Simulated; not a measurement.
# Ir(111) / 4 layers Pd(111) / Ir(111): conductance against the functional, part 2 of 2

Aim: how far does the functional move the conductance of Ir(111) / 4 layers Pd(111) / Ir(111), and what does each rung cost?

unnamed code; plane-wave DFT, LDA, PAW files; ballistic transport by layer matching (Landauer), zero bias (the session's first sound run).

So far, junction conductance per cell (G₀): step 2 (rung 1, LDA) 0.614; step 3 (PBEsol) 0.611; step 4 (PBE) 0.603; step 5 (RPBE) 0.599. Also lead conductance per cell (G₀): step 2 1.48; step 3 1.48; step 4 1.47; step 5 1.47.

## (6) Rung 5, cutoff 500 eV

This rung of a ladder sets the functional to r2scan, with a cutoff of 500 eV.

This step: plane-wave DFT, r2SCAN, PAW files; ballistic transport by layer matching (Landauer), zero bias.

The input, input.yaml:

```yaml
crystal:
  lattice:
    - [2.7148657757, 0.0, 0.0]
    - [-1.3574328878, 2.3511427296, 0.0]
    - [0.0, 0.0, 26.9539287047]
  atoms:
    - { symbol: Ir, position: [0.0, 0.0, 0.0411197686] }
    - { symbol: Ir, position: [0.3333333333, 0.6666666667, 0.1233593059] }
    - { symbol: Ir, position: [0.6666666667, 0.3333333333, 0.2055988431] }
    - { symbol: Ir, position: [0.0, 0.0, 0.2878383803] }
    - { symbol: Pd, position: [0.3333333333, 0.6666666667, 0.3717186117] }
    - { symbol: Pd, position: [0.6666666667, 0.3333333333, 0.4572395372] }
    - { symbol: Pd, position: [0.0, 0.0, 0.5427604628] }
    - { symbol: Pd, position: [0.3333333333, 0.6666666667, 0.6282813883] }
    - { symbol: Ir, position: [0.6666666667, 0.3333333333, 0.7121616197] }
    - { symbol: Ir, position: [0.0, 0.0, 0.7944011569] }
    - { symbol: Ir, position: [0.3333333333, 0.6666666667, 0.8766406941] }
    - { symbol: Ir, position: [0.6666666667, 0.3333333333, 0.9588802314] }
kpoints:
  mp_grid: { grid: [13, 13, 1] }
hamiltonian:
  xc: r2scan
scf:
  occupations: { method: fermi_dirac, width: 0.1 }
output:
  transmission:
    leads: [[0, 1]]
    kmesh: [20, 20]
    e_range: [-0.27, 0.27]
    de: 0.036
```

Command:

```
> dft run input.yaml --threads 4 --pin off --max-ram 8192MiB --backend cpu --events-out ev --progress --plain --runs-dir out
```

Numbers of over 12 decimals in the logs are rounded to 6 here.

Log:

```text
[...]
Crystal: 12 atoms, lattice volume = 172.048 Å³
Basis set: ecut = 500 eV, 4263 PW (Γ), exchange–correlation on 80×80×800 points (64 copies of the dense FFT grid, shifted against one another)
Bands: 125, of which v1, the nominal top of the filled ones, is band 104 counted from 1 (103 counted from 0)
Symmetry: 12 space group operations
[...]
k-points: 21 of 169
[...]
--- Transmission ---
  basis      : 61 plane waves across, 45 finite elements along
  points     : 44, standing for a mesh of 20 x 20
[...]
filled         : 19.9 meV over the level at which it is neutral
    channels       : 1.415000e0 a spin
[...]
slowest decay  : 0.0491 /Å at (0.4000, 0.1500)
  junction   : crystal 0 to crystal 0, 0.70 to 25.44 Å
    transmission   : 5.433683e-1 a spin
[...]
resistance     : 8.4987e-4 Ω µm² beyond half of each lead's own
[key lines of the parts left out:]
SCF converged after 15 iterations
Free energy (F): -123532.770367 eV
Fermi energy:    23.567123 eV
```

Wall time 38 s (4 threads of Arm Neoverse V2, shared host); peak memory 1.3 GiB; 2.3 min of CPU time.

This step gave:

```
free energy                                                                : -123532.7704 eV
energy at zero smearing                                                    : -123532.5505 eV
Fermi energy                                                               : 23.57 eV
step of the lead's potential                                               : 12.8 meV
ballistic conductance of the lead                                          : 1.75e15 S/m²
estimated errors of the lead's conductance                                 : 0, 5.8, 0.1 % (band edges, k-mesh, distance from neutral)
lead conductance per cell                                                  : 1.440 G₀
conductance of the junction                                                : 7.03e14 S/m²
junction conductance per cell                                              : 0.5794 G₀
estimated errors of the junction's conductance                             : 0.3, 0, 9.9, 12.4, 2.7 % (energy step, band edges, k-mesh, leads' steps, distance from neutral)
area resistance that the stack adds (contact term taken off, spin by spin) : 0.8499 fΩ m²
```

Per spin. Transmission, zone mean against energy, zero at the Fermi level:

| energy (eV) | transmission, zone mean |
| --- | --- |
| -0.270 | 0.756 |
| -0.234 | 0.816 |
| -0.198 | 0.827 |
| -0.162 | 0.821 |
| -0.126 | 0.781 |
| -0.090 | 0.702 |
| -0.054 | 0.617 |
| -0.018 | 0.578 |
| 0.018 | 0.543 |
| 0.054 | 0.579 |
| 0.090 | 0.548 |
| 0.126 | 0.481 |
| 0.162 | 0.431 |
| 0.198 | 0.437 |
| 0.234 | 0.442 |
| 0.270 | 0.445 |

The conductance of the junction is 7.0e14 S/m², 3.3 % under the 7.3e14 S/m² of the last finished run, within the error estimates, leads' steps apart, of 11 and 9.9 %. The estimate from the leads' steps, 12 %, is larger still.

## (7) Cost and result by level

Times are for 4 threads of Arm Neoverse V2, shared host. The series side by side:

| no. | rung | conductance of the junction (S/m²) | area resistance that the stack adds (contact term taken off, spin by spin) (fΩ m²) | time | memory (GiB) |
| --- | --- | --- | --- | --- | --- |
| 1 | lda | 7.45e14 | 0.7867 | 25 s | 0.85 |
| 2 | pbesol | 7.42e14 | 0.7899 | 26 s | 0.86 |
| 3 | pbe | 7.32e14 | 0.8062 | 24 s | 0.86 |
| 4 | rpbe | 7.27e14 | 0.8147 | 25 s | 0.86 |
| 5 | r2scan | 7.03e14 | 0.8499 | 38 s | 1.3 |

The runs together. Transmission, zone mean against energy, zero at the Fermi level:

| energy (eV) | lda | pbesol | pbe | rpbe | r2scan |
| --- | --- | --- | --- | --- | --- |
| -0.270 | 0.833 | 0.824 | 0.803 | 0.792 | 0.756 |
| -0.234 | 0.829 | 0.820 | 0.822 | 0.821 | 0.816 |
| -0.198 | 0.855 | 0.844 | 0.832 | 0.832 | 0.827 |
| -0.162 | 0.872 | 0.865 | 0.861 | 0.860 | 0.821 |
| -0.126 | 0.786 | 0.784 | 0.790 | 0.790 | 0.781 |
| -0.090 | 0.715 | 0.711 | 0.711 | 0.711 | 0.702 |
| -0.054 | 0.627 | 0.625 | 0.620 | 0.619 | 0.617 |
| -0.018 | 0.614 | 0.609 | 0.601 | 0.598 | 0.578 |
| 0.018 | 0.596 | 0.594 | 0.582 | 0.577 | 0.543 |
| 0.054 | 0.608 | 0.603 | 0.594 | 0.588 | 0.579 |
| 0.090 | 0.579 | 0.578 | 0.567 | 0.561 | 0.548 |
| 0.126 | 0.524 | 0.521 | 0.509 | 0.501 | 0.481 |
| 0.162 | 0.457 | 0.454 | 0.447 | 0.443 | 0.431 |
| 0.198 | 0.459 | 0.457 | 0.453 | 0.451 | 0.437 |
| 0.234 | 0.464 | 0.462 | 0.458 | 0.456 | 0.442 |
| 0.270 | 0.470 | 0.469 | 0.463 | 0.461 | 0.445 |

## (8) What came out

```yaml
conductance_functional_lda: 0.7451×10¹⁵ S/m²
conductance_functional_pbesol: 0.7422×10¹⁵ S/m²
conductance_functional_pbe: 0.7325×10¹⁵ S/m²
conductance_functional_rpbe: 0.7275×10¹⁵ S/m²
conductance_functional_r2scan: 0.7033×10¹⁵ S/m²
```

Over the ladder the conductance spans 5.9 %. The choices span 5.9 % in the conductance and a factor of 1.6 in time; none of them is the reference. Spin-orbit coupling is left out, which matters for Ir. The program's error estimate for the conductance, leads' steps apart, is near 11 %. Pd(111) is compressed by 1.3 % in plane to fit Ir(111), at its own atomic volume.

[Logs are printed without paths, hosts, clocks, repeated set-up lines and the standing remarks that a program may print on its own settings, such as how far it seeks lower states.]

[Hosts, paths, dates, database ids (printed as entryN), source tags and the programs' standing remarks are cut or masked in the printed files.]
